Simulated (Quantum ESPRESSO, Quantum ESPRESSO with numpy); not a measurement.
## Al3GaN4 (ordered alloy, x = 0.25, cubic ordering, run in its primitive cell, cell built by hand): Seebeck coefficient, 900 K against p-type doping, fitted and tested on a withheld row

The structure was built from a prototype and need not be the compound's stable phase.

System: Al3GaN4 (ordered alloy, x = 0.25, cubic ordering, run in its primitive cell, cell built by hand), 1 Ga, 3 Al and 4 N in the cell, space group P-43m. Cell as run: a = 4.409, b = 4.409, c = 4.409 Å, angles 90.0, 90.0, 90.0°, 8 atoms.

Method: DFT PBEsol, scalar-relativistic, plane waves, GBRV ultrasoft pseudopotentials (Quantum ESPRESSO 7.5). Settings shared by all rows: cutoff 45 Ry. Semilocal functionals usually give gaps that are too small, and light masses that are too light along with them. Spin–orbit coupling is left out, which can shift and split bands of the heavier elements.

Mean of the diagonal.

Computed values, one withheld:

```csv
p-type doping (cm⁻³),"Seebeck coefficient, 900 K (μV/K)"
1.000e17,1046.6
1.000e18,848.2
3.000e18,753.5
1.000e19,649.8
3.000e19,?
1.000e20,451.7
3.000e20,357.7
1.000e21,256.4
```

What Seebeck coefficient, 900 K should the row at p-type doping = 3.000e19 cm⁻³ hold? Fit a suitable law to the other rows.

**Law.** For a non-degenerate semiconductor the Seebeck coefficient moves by (k/e) ln 10 = 198 μV/K for each decade of carriers, a straight line in log10 n. Only rows with |S| over 200 μV/K (a picked bound, near the onset of degeneracy) and past any maximum of |S| are used. In symbols, S = c0 + c1 log10 n, with Seebeck coefficient, 900 K in μV/K.

**Fit.** Least squares on 7 rows: the means are 19.1363 for log10 n and 623.414 for the value; the sums about the means are Sxx = 12.325 and Sxy = -2437.39. So c1 = Sxy/Sxx = -197.76 and c0 = 623.414 − c1 × 19.1363 = 4407.8.

```csv
p-type doping (cm⁻³),log10 n,computed,fit,computed − fit
1.000e17,17,1046.6,1045.88,0.72
1.000e18,18,848.2,848.12,0.08
3.000e18,18.477,753.5,753.79,-0.29
1.000e19,19,649.8,650.36,-0.56
1.000e20,20,451.7,452.60,-0.90
3.000e20,20.477,357.7,358.27,-0.57
1.000e21,21,256.4,254.84,1.56
```

The slope is -198 μV/K a decade, 100 % of the non-degenerate 198.

**Prediction.** At p-type doping = 3.000e19 cm⁻³, log10 n = 19.477, so the law predicts 556.03 μV/K. The computed value is 555.2 μV/K, 0.83 below the prediction (0.1 % of it). The row lies between fitted rows, so this is an interpolation. The miss is about equal to the rms residual of the fit, 0.80.

Measured cost of this study's runs, whether or not they are used above (Quantum ESPRESSO's pw.x, PBEsol, Al3GaN4, 8 atoms, cutoff 45 Ry), all on 8 MPI ranks of Arm Neoverse V2, shared host:

| run | k-mesh | dense mesh | runs | wall time |
| --- | --- | --- | --- | --- |
| SCF | 4×4×4 | – | 2 | 4.1 to 5.1 s each |
| cell relaxation | 4×4×4 | – | 1 | 20 s |
| states at fixed density | 12×12×12 | 12×12×12 | 1 | 16 s |
| bands at fixed density | – | – | 4 | 4.8 to 29 s each |

Each time is that of one step. Some steps read the files of earlier runs, which need not all be listed here.

[Launcher and loader lines and one remark on files are left out of these logs.]

[Logs are printed without paths, hosts, clocks, repeated set-up lines and the standing remarks that a program may print on its own settings, such as how far it seeks lower states.]

[Hosts, paths, dates, database ids (printed as entryN), source tags and the programs' standing remarks are cut or masked in the printed files.]
